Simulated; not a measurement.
**Scatterers in a linear Fe chain**

Which defect blocks the current most, and in which spin?

Calculated with an electronic-structure code; DFT PBEsol, plane waves, PAW; relaxation of a chain's period, in the first sound run; inputs show where later runs differ.

## Step 1: Starting point

The cell holds 1 atom: 1 Fe. Cell: a = 7.500 Å, b = 7.500 Å, c = 2.455 Å, α = 90.0°, β = 90.0°, γ = 90.0°. Vacuum lies along a and b. The structure's axis is c.

## Step 2: Relaxing the period

Band widths follow the bond lengths, so the chain is relaxed first. The atoms and the third cell vector are free; the box across stays fixed as vacuum. Moments are seeded so that a magnetic state can form if it lies lower. A Fermi-Dirac smearing is set since the result may be a metal. The pressure printed is a third of the stress's trace over the whole box, vacuum included; only the stress along the axis is relaxed.

Input file input.yaml:

```yaml
crystal:
  lattice:
    - [7.5, 0.0, 0.0]
    - [0.0, 7.5, 0.0]
    - [0.0, 0.0, 2.4552]
  atoms:
    - { symbol: Fe, position: [0.5, 0.5, 0.0], spin: 3.0 }
magnetization:
  spin_polarized: true
kpoints:
  mp_grid: { grid: [1, 1, 33] }
scf:
  occupations: { method: fermi_dirac, width: 0.05 }
hamiltonian:
  xc: pbesol
relax:
  cell: { fix: [a, b, alpha, beta, gamma] }
  max_steps: 60
```

Launch:

```
$ dft run input.yaml --threads 4 --pin off --max-ram 8192MiB --backend cpu --events-out ev --progress --plain --runs-dir out
```

Numbers of over 12 decimals in the logs are rounded to 6 here.

Log:

```text
Engine: dft, aarch64-unknown-linux-gnu
Pseudopotentials: kind: paw
Pseudopotential: Fe, paw, valence charge 16, recommended cutoff 420 eV (normal), Fe.paw
Functional definition: PBEsol
  exchange = pbesol_x
  correlation = pbesol_c
Crystal: 1 atoms, lattice volume = 138.105 Å³
Basis set: ecut = 420 eV, 2681 PW (Γ), exchange–correlation on 108×108×36 points (8 copies of the dense FFT grid, shifted against one another)
Bands: 14, of which v1, the nominal top of the filled ones, is band 8 counted from 1 (7 counted from 0)
Symmetry: 16 space group operations
Space group: P4/mmm (ITA 123), of the structure as read, at distance tolerance 5.2e-5 Å
Magnetic group: BNS 123.339 (UNI 999), of the structure as read, at distance tolerance 5.2e-5 Å
k-points: 17 of 33
Non-local potential: Fe, projectors of the file, l = 0: 3, l = 1: 2, l = 2: 3, l = 3: 1
PAW form: soft (Blöchl's): semilocal exchange-correlation on the pseudo side does not see the compensation charge
PAW frozen core: Fe, regenerated for the run's functional, and the local potential with it (the file was generated under x = pbe(κ = 0.804, μ = 0.219515), c = pbe(β = 0.066725))
PAW one-centre angular grid: Fe, 590 points (default); XC on 64 Gauss nodes
Initial density: superposition of atomic densities (neutral atoms: chi_scale 0, normalization atom)
Starting moments: Σ|m| = 3 μB on 1 of 1 site
Initial wavefunctions: pseudopotential atomic-orbital guess
Functional: x = pbesol(κ = 0.804, μ = 0.123457), c = pbesol(β = 0.046)
SCF iter   1: F=—  HF=-4444.328468 eV  |F-HF|=—  |Δ(HF+E_count)|=         —  Δρ=2.69e-2 (↑2.69e-2 ↓1.82e-2)  dr2=1.14e0  dr2_m=4.61e-1  M=3.473 μB ∫|m|=3.478 μB  β_m=0.30  ethr=3.10e-3  ⟨swp⟩=5.4  Hψ=2723  notcnv=0
Mixer restart at iter 1: flushing history
preconditioner: auto → LDOS  [metal: Δε(μ)=0.013 eV  Ē_g=5.787 eV  σ=0.050 eV  W_gap=0.06  n_scr=20 (ndim 8)  ℏωp=8.9 eV  f_vac=0.670  D(μ)=4.91/eV (n_scr^D=28)]
spin=Collinear: LDOS preconditioning applied to the charge; magnetization (m = ρ↑ − ρ↓) channel mixes plain (no charge-response kernel on spin).
SCF iter   2: F=—  HF=-4444.627892 eV  |F-HF|=—  |Δ(HF+E_count)|=   2.99e-1  Δρ=1.55e-2 (↑1.55e-2 ↓1.44e-2)  dr2=3.79e-1  dr2_m=2.30e-1  M=3.491 μB ∫|m|=3.498 μB  β_m=0.55  ethr=3.10e-3  ⟨swp⟩=2.9  Hψ=1070  notcnv=0  defer=5
SCF iter   3: F=—  HF=-4444.998391 eV  |F-HF|=—  |Δ(HF+E_count)|=   3.70e-1  Δρ=3.10e-3 (↑3.10e-3 ↓2.55e-3)  dr2=1.29e-2  dr2_m=6.03e-3  M=3.422 μB ∫|m|=3.441 μB  β_m=0.57  ethr=2.37e-3  ⟨swp⟩=3.1  Hψ=892  notcnv=0  defer=5
SCF iter   4: F=—  HF=-4445.031806 eV  |F-HF|=—  |Δ(HF+E_count)|=         —  Δρ=2.09e-3 (↑1.04e-3 ↓2.09e-3)  dr2=2.47e-3  dr2_m=1.68e-3  M=3.410 μB ∫|m|=3.432 μB  β_m=0.57  ethr=8.07e-5  ⟨swp⟩=3.0  Hψ=1062  notcnv=0  defer=5
Mixer restart at iter 4: flushing history
SCF iter   5: F=—  HF=-4445.037308 eV  |F-HF|=—  |Δ(HF+E_count)|=   5.50e-3  Δρ=1.79e-3 (↑5.30e-4 ↓1.79e-3)  dr2=9.34e-4  dr2_m=1.20e-3  M=3.401 μB ∫|m|=3.424 μB  β_m=0.60  ethr=1.54e-5  ⟨swp⟩=2.3  Hψ=777  notcnv=0  defer=5
SCF iter   6: F=—  HF=-4445.041341 eV  |F-HF|=—  |Δ(HF+E_count)|=   4.03e-3  Δρ=6.43e-4 (↑3.32e-4 ↓6.43e-4)  dr2=2.86e-4  dr2_m=1.48e-4  M=3.397 μB ∫|m|=3.420 μB  β_m=0.78  ethr=5.84e-6  ⟨swp⟩=2.3  Hψ=915  notcnv=0  defer=5
SCF iter   7: F=—  HF=-4445.041546 eV  |F-HF|=—  |Δ(HF+E_count)|=   2.05e-4  Δρ=4.71e-4 (↑2.55e-4 ↓4.71e-4)  dr2=2.15e-4  dr2_m=7.37e-5  M=3.396 μB ∫|m|=3.418 μB  β_m=0.86  ethr=1.78e-6  ⟨swp⟩=2.0  Hψ=963  notcnv=0  defer=5
SCF iter   8: F=—  HF=-4445.041594 eV  |F-HF|=—  |Δ(HF+E_count)|=   4.85e-5  Δρ=1.49e-4 (↑7.59e-5 ↓1.49e-4)  dr2=7.21e-6  dr2_m=1.18e-5  M=3.396 μB ∫|m|=3.419 μB  β_m=0.86  ethr=1.34e-6  ⟨swp⟩=2.5  Hψ=815  notcnv=0  defer=5
SCF iter   9: F=—  HF=-4445.041614 eV  |F-HF|=—  |Δ(HF+E_count)|=   1.96e-5  Δρ=1.60e-4 (↑2.59e-5 ↓1.60e-4)  dr2=5.25e-6  dr2_m=9.30e-6  M=3.396 μB ∫|m|=3.419 μB  β_m=0.93  ethr=4.51e-8  ⟨swp⟩=2.5  Hψ=803  notcnv=0  defer=5
SCF iter  10: F=—  HF=-4445.041629 eV  |F-HF|=—  |Δ(HF+E_count)|=   1.52e-5  Δρ=9.24e-5 (↑9.62e-6 ↓9.24e-5)  dr2=1.85e-6  dr2_m=2.90e-6  M=3.396 μB ∫|m|=3.419 μB  β_m=0.97  ethr=3.28e-8  ⟨swp⟩=2.6  Hψ=823  notcnv=0  defer=5
SCF iter  11: F=—  HF=-4445.041634 eV  |F-HF|=—  |Δ(HF+E_count)|=   4.61e-6  Δρ=1.49e-5 (↑1.89e-6 ↓1.49e-5)  dr2=4.72e-8  dr2_m=7.62e-8  M=3.396 μB ∫|m|=3.419 μB  β_m=0.88  ethr=1.16e-8  ⟨swp⟩=2.0  Hψ=846  notcnv=0  defer=5
SCF iter  12: F=—  HF=-4445.041634 eV  |F-HF|=—  |Δ(HF+E_count)|=   1.21e-7  Δρ=2.16e-6 (↑2.16e-6 ↓1.91e-6)  dr2=1.33e-8  dr2_m=8.77e-10  M=3.396 μB ∫|m|=3.419 μB  β_m=0.78  ethr=2.95e-10  ⟨swp⟩=2.0  Hψ=723  notcnv=0  defer=5
SCF iter  13: F=-4445.041634 eV  HF=-4445.041634 eV  |F-HF|=1.27e-11  |Δ(HF+E_count)|=   6.87e-9  Δρ=4.98e-7 (↑3.16e-7 ↓4.98e-7)  dr2=5.75e-10  dr2_m=3.30e-11  M=3.396 μB ∫|m|=3.419 μB  ethr=8.34e-11  ⟨swp⟩=2.0  Hψ=1391  notcnv=0
SCF 1 converged in 13 iterations: F = -4445.041634 eV  dr2 = 5.75e-10
  greatest PAW one-centre occupation: 1.004 electrons in one spin orbital (limit 2), on the Fe atom at site 0 (counted from 0), in its partial waves of l = 1
relax step   1: F+E_penalty+E_count = -4445.04163372 eV  Δ(F+E_penalty+E_count) = +0.000e0 eV  max|allowed force component| = 0.000e0 eV/Å  Δτ_max = 0.0000 Å  P = -1.117 GPa  Ω = 138.105 Å³  fix = [a, b, alpha, beta, gamma]  reactions: a -0.172, b -0.172 GPa  (13 SCF iters, dr2 threshold 1.00e-7 eV, accepted)
Crystal: 1 atoms, lattice volume = 133.004 Å³
Basis set: ecut = 420 eV, 2583 PW (Γ), exchange–correlation on 108×108×36 points (8 copies of the dense FFT grid, shifted against one another)
Initial density: handed on by an earlier stage of this run
Starting moments: Σ|m| = 3 μB on 1 of 1 site; this step starts from the density that it was given
Initial wavefunctions: those handed on with the density
iter 1 solved again at ethr=4.82e-5 eV; its pass at ethr=3.10e-3 eV (dr2=7.72e-3 eV) is discarded
SCF iter   1: F=—  HF=-4445.123838 eV  |F-HF|=—  |Δ(HF+E_count)|=         —  Δρ=2.35e-3 (↑1.36e-3 ↓2.35e-3)  dr2=9.29e-3  dr2_m=1.11e-3  M=3.393 μB ∫|m|=3.412 μB  β_m=0.30  ethr=4.82e-5  ⟨swp⟩=2.0  Hψ=3260  notcnv=0
preconditioner: auto → LDOS  [metal: Δε(μ)=0.049 eV  Ē_g=5.939 eV  σ=0.050 eV  W_gap=0.24  n_scr=20 (ndim 8)  ℏωp=9.1 eV  f_vac=0.700  D(μ)=2.40/eV (n_scr^D=12)]
spin=Collinear: LDOS preconditioning applied to the charge; magnetization (m = ρ↑ − ρ↓) channel mixes plain (no charge-response kernel on spin).
[...]
SCF iter   5: F=—  HF=-4445.175235 eV  |F-HF|=—  |Δ(HF+E_count)|=   4.51e-5  Δρ=4.81e-5 (↑2.43e-5 ↓4.81e-5)  dr2=8.40e-7  dr2_m=1.17e-6  M=3.306 μB ∫|m|=3.323 μB  β_m=0.88  ethr=7.53e-7  ⟨swp⟩=2.3  Hψ=846  notcnv=0
SCF iter   6: F=—  HF=-4445.175237 eV  |F-HF|=—  |Δ(HF+E_count)|=   1.71e-6  Δρ=1.90e-5 (↑1.81e-5 ↓1.90e-5)  dr2=3.42e-7  dr2_m=2.68e-7  M=3.306 μB ∫|m|=3.323 μB  β_m=0.94  ethr=5.25e-9  ⟨swp⟩=2.5  Hψ=954  notcnv=0
SCF iter   7: F=—  HF=-4445.175238 eV  |F-HF|=—  |Δ(HF+E_count)|=   4.64e-7  Δρ=7.90e-6 (↑2.17e-6 ↓7.90e-6)  dr2=4.98e-8  dr2_m=1.67e-8  M=3.305 μB ∫|m|=3.322 μB  β_m=0.97  ethr=2.13e-9  ⟨swp⟩=2.7  Hψ=714  notcnv=0
SCF iter   8: F=-4445.175238 eV  HF=-4445.175238 eV  |F-HF|=1.90e-9  |Δ(HF+E_count)|=   9.34e-9  Δρ=1.18e-6 (↑1.18e-6 ↓4.29e-7)  dr2=2.68e-9  dr2_m=5.02e-10  M=3.305 μB ∫|m|=3.322 μB  ethr=3.11e-10  ⟨swp⟩=3.0  Hψ=1860  notcnv=0
SCF 3 converged in 8 iterations: F = -4445.175238 eV  dr2 = 2.68e-9
relax step   3: F+E_penalty+E_count = -4445.17523762 eV  Δ(F+E_penalty+E_count) = -5.293e-2 eV  max|allowed force component| = 0.000e0 eV/Å  Δτ_max = 0.0000 Å  P = -0.255 GPa  Ω = 126.271 Å³  energy of the carried Pulay correction = +6.076e-4 eV  fix = [a, b, alpha, beta, gamma]  reactions: a -0.173, b -0.173 GPa  (8 SCF iters, dr2 threshold 1.00e-7 eV, accepted)
[...]
relax step   4: F+E_penalty+E_count = -4445.17658353 eV  Δ(F+E_penalty+E_count) = -1.346e-3 eV  max|allowed force component| = 0.000e0 eV/Å  Δτ_max = 0.0000 Å  P = -0.035 GPa  Ω = 124.492 Å³  energy of the carried Pulay correction = +7.024e-4 eV  fix = [a, b, alpha, beta, gamma]  reactions: a -0.172, b -0.172 GPa  (7 SCF iters, dr2 threshold 1.00e-7 eV, accepted)
[...]
relax step   5: F+E_penalty+E_count = -4445.17696747 eV  Δ(F+E_penalty+E_count) = -3.839e-4 eV  max|allowed force component| = 0.000e0 eV/Å  Δτ_max = 0.0000 Å  P = -0.115 GPa  Ω = 125.056 Å³  energy of the carried Pulay correction = +6.722e-4 eV  fix = [a, b, alpha, beta, gamma]  reactions: a -0.172, b -0.172 GPa  (6 SCF iters, dr2 threshold 1.00e-7 eV, accepted)
Basis set: ecut = 420 eV, 2463 PW (Γ), exchange–correlation on 108×108×30 points (8 copies of the dense FFT grid, shifted against one another)
Initial wavefunctions: pseudopotential atomic-orbital guess (no wavefunctions were taken with the density)
iter 1 solved again at ethr=1.39e-7 eV; its pass at ethr=3.10e-3 eV (dr2=2.22e-5 eV) is discarded
SCF iter   1: F=—  HF=-4445.176359 eV  |F-HF|=—  |Δ(HF+E_count)|=         —  Δρ=5.06e-5 (↑3.92e-5 ↓5.06e-5)  dr2=5.06e-6  dr2_m=1.19e-7  M=3.284 μB ∫|m|=3.301 μB  β_m=0.65  ethr=1.39e-7  ⟨swp⟩=3.1  Hψ=3961  notcnv=0
preconditioner: auto → LDOS  [metal: Δε(μ)=0.064 eV  Ē_g=6.216 eV  σ=0.050 eV  W_gap=0.30  n_scr=8 (ndim 8)  ℏωp=9.4 eV  f_vac=0.705  D(μ)=1.88/eV (n_scr^D=8)]
spin=Collinear: LDOS preconditioning applied to the charge; magnetization (m = ρ↑ − ρ↓) channel mixes plain (no charge-response kernel on spin).
SCF iter   2: F=—  HF=-4445.176361 eV  |F-HF|=—  |Δ(HF+E_count)|=   2.58e-6  Δρ=4.38e-5 (↑4.38e-5 ↓2.32e-5)  dr2=4.11e-6  dr2_m=1.81e-7  M=3.283 μB ∫|m|=3.301 μB  β_m=0.58  ethr=3.16e-8  ⟨swp⟩=2.5  Hψ=804  notcnv=0
SCF iter   3: F=—  HF=-4445.176361 eV  |F-HF|=—  |Δ(HF+E_count)|=   7.50e-7  Δρ=1.02e-5 (↑1.02e-5 ↓9.83e-6)  dr2=2.04e-7  dr2_m=4.39e-8  M=3.283 μB ∫|m|=3.301 μB  β_m=0.60  ethr=2.57e-8  ⟨swp⟩=2.0  Hψ=594  notcnv=0
SCF iter   4: F=—  HF=-4445.176360 eV  |F-HF|=—  |Δ(HF+E_count)|=   5.53e-7  Δρ=7.80e-6 (↑7.80e-6 ↓3.58e-6)  dr2=1.22e-7  dr2_m=1.31e-8  M=3.283 μB ∫|m|=3.301 μB  β_m=0.69  ethr=1.27e-9  ⟨swp⟩=2.4  Hψ=896  notcnv=0
SCF iter   5: F=—  HF=-4445.176360 eV  |F-HF|=—  |Δ(HF+E_count)|=   1.88e-7  Δρ=2.02e-6 (↑2.02e-6 ↓1.71e-6)  dr2=2.11e-9  dr2_m=2.81e-9  M=3.283 μB ∫|m|=3.301 μB  β_m=0.84  ethr=7.65e-10  ⟨swp⟩=2.0  Hψ=689  notcnv=0
SCF iter   6: F=—  HF=-4445.176360 eV  |F-HF|=—  |Δ(HF+E_count)|=   9.02e-9  Δρ=7.51e-7 (↑7.51e-7 ↓4.77e-7)  dr2=7.60e-10  dr2_m=2.29e-10  M=3.283 μB ∫|m|=3.301 μB  β_m=0.72  ethr=1.32e-11  ⟨swp⟩=2.3  Hψ=738  notcnv=0
SCF iter   7: F=—  HF=-4445.176360 eV  |F-HF|=—  |Δ(HF+E_count)|=   3.60e-9  Δρ=1.52e-7 (↑1.52e-7 ↓9.81e-8)  dr2=3.21e-11  dr2_m=9.53e-12  M=3.283 μB ∫|m|=3.301 μB  β_m=0.86  ethr=4.75e-12  ⟨swp⟩=2.4  Hψ=607  notcnv=0
SCF iter   8: F=—  HF=-4445.176360 eV  |F-HF|=—  |Δ(HF+E_count)|=  2.99e-10  Δρ=2.14e-8 (↑1.21e-8 ↓2.14e-8)  dr2=2.74e-13  dr2_m=1.94e-13  M=3.283 μB ∫|m|=3.301 μB  β_m=0.93  ethr=1.00e-12  ⟨swp⟩=1.9  Hψ=525  notcnv=0
SCF iter   9: F=-4445.176360 eV  HF=-4445.176360 eV  |F-HF|=0.00e0  |Δ(HF+E_count)|=  2.27e-11  Δρ=7.58e-9 (↑6.34e-9 ↓7.58e-9)  dr2=1.29e-13  dr2_m=1.29e-14  M=3.283 μB ∫|m|=3.301 μB  ethr=1.00e-12  ⟨swp⟩=3.8  Hψ=1654  notcnv=0
SCF 6 converged in 9 iterations: F = -4445.176360 eV  dr2 = 1.29e-13
relax step   6: F+E_penalty+E_count = -4445.17636031 eV  Δ(F+E_penalty+E_count) = +6.072e-4 eV  max|allowed force component| = 0.000e0 eV/Å  Δτ_max = 0.0000 Å  P = -0.114 GPa  Ω = 125.056 Å³  fix = [a, b, alpha, beta, gamma]  reactions: a -0.171, b -0.171 GPa  stress off target by 9.07e-4 GPa on what of the cell is left free  SCF on the basis re-selected at this cell (its energy is not comparable with the rows above)  (9 SCF iters)
basis re-selected at this cell: Δ(F+E_penalty+E_count) = +6.072e-4 eV, ΔP = +0.001 GPa vs the last step (what re-selecting the basis moved, of the pressure what is left beyond the Pulay correction that the steps carried, after the strain that the cell walked since its last selection, with what the two solves' SCF thresholds leave and, on support functions, any second-order correction that the steps lacked; it is no measure of the basis error at this ecutwfc). The dense FFT grid was sized anew with the basis: this SCF ran on 54×54×15 points, the steps before it on 54×54×18, so part of this shift can come from that change (see relax.cell in the input reference). [rest of the remark cut]
SCF converged after 9 iterations
Magnetization: 3.2832 μB (9.6416 up, 6.3584 down)
Absolute magnetization: 3.3007 μB (∫|ρ↑−ρ↓|, with the PAW one-centre terms)
Spin contamination: 0.0195 ħ² per cell (⟨S²⟩ above its minimum at these occupations)
Per-site moments (μB) at R_I (Å): [(2.907360, 0.917081)]
Free energy (F): -4445.176360 eV
Harris-Foulkes:  -4445.176360 eV  (|F-HF|=0.00e0)
Internal energy: -4445.159751 eV  (E = F + TS)
E sigma→0 (E₀):  -4445.168055 eV
Entropy (-TS):   -0.016610 eV (-16.610 meV/atom)
Fermi energy:    -1.908611 eV
--- Per-component energies (eV) ---
  E_band       = -538.481648
  E_kinetic    = 346.792655
  E_local      = -5777.844524  (includes V_loc(G=0)·N_el)
  E_nonlocal   = 230.822867
  E_hartree    = 2558.295260
  E_xc         = -111.801032
  E_vxc        = -144.297268  (∫ρ·V_xc dr)
  E_paw        = -1342.542733  (= ΣΔE_a)
  E_vpaw       = -310.546767  (= ΣTr[D̂ρ^β])
  E_aug_tail   = 0.000839  (compensation charges beyond the density's cutoff)
  E_ewald      = -349.062283
  E_core_change = 0.179202  (= ΣΔE_core)
  E_smearing   = -0.016610  (= −TS)
  E_closure    = 0.000000  (closes the sum)
  Σ components = -4445.176360   (vs F -4445.176360, Δ=0.00e0)
--- Forces (eV/Å), atoms counted from 1 ---
  atom   1  Fe     0.00000000     0.00000000     0.00000000
  max |Σ_I F_I| component: 0.00e0 eV/Å
--- Stress (GPa, compression-positive) ---
       -0.170731       0.000000       0.000000
        0.000000      -0.170731       0.000000
        0.000000       0.000000       0.000907
  P = ⅓ Tr σ = -0.1135 GPa (-1.135 kbar)
--- Relaxed structure (5 steps of the walk, 5 accepted, 1 SCFs on fresh bases) ---
  F+E_penalty+E_count = -4445.17636031 eV   max|allowed force component| = 0.000e0 eV/Å   (the final SCF, on the basis selected at the relaxed cell)
  cell:  # Å, volume = 125.0565 Å³
    - [7.5, 0.0, 0.0]
    - [0.0, 7.5, 0.0]
    - [0.0, 0.0, 2.223226]
  atoms:
    - { symbol: Fe, position: [0.5, 0.5, 0.0] }
```

It took 9.3 s on 4 threads of Arm Neoverse V2, shared host; peak memory 0.47 GiB.

Relaxation path:

```csv
step,energy less that of the first step (eV),largest force component (eV/Å),pressure (GPa),volume (Å³)
1,0.0000,0.0000,-1.12,138.10
2,-0.0807,0.0000,-0.78,133.00
3,-0.1336,0.0000,-0.25,126.27
4,-0.1349,0.0000,-0.04,124.49
5,-0.1353,0.0000,-0.11,125.06
6*,-0.1347,0.0000,-0.11,125.06
```

Relaxation steps marked * repeat the geometry before them on a plane-wave basis chosen anew for their cell, so energy and pressure can jump there.

```csv
cell as run,before,after,change
c (Å),2.455,2.223,-9.4 %
```

Final coordinates:

```xyz
1
Lattice="7.5000 0.0000 0.0000 0.0000 7.5000 0.0000 0.0000 0.0000 2.2232" Properties=species:S:1:pos:R:3
Fe    3.7500    3.7500    0.0000
```

Numbers from this step:

```yaml
energy_at_zero_smearing: -4445.1681 eV
total_moment: 3.283 μB
absolute_moment: 3.301 μB
cell_length_along_the_wire: 2.223 Å
```

Site moment by atom:

```csv
atom,site moment (μB)
Fe1,2.91
```

The cell's length comes to 2.223 Å with an absolute moment of 3.30 μB a cell.

[end of part 1 of 5]

[Logs are printed without paths, hosts, clocks, repeated set-up lines and the standing remarks that a program may print on its own settings, such as how far it seeks lower states.]

[Hosts, paths, dates, database ids (printed as entryN), source tags and the programs' standing remarks are cut or masked in the printed files.]
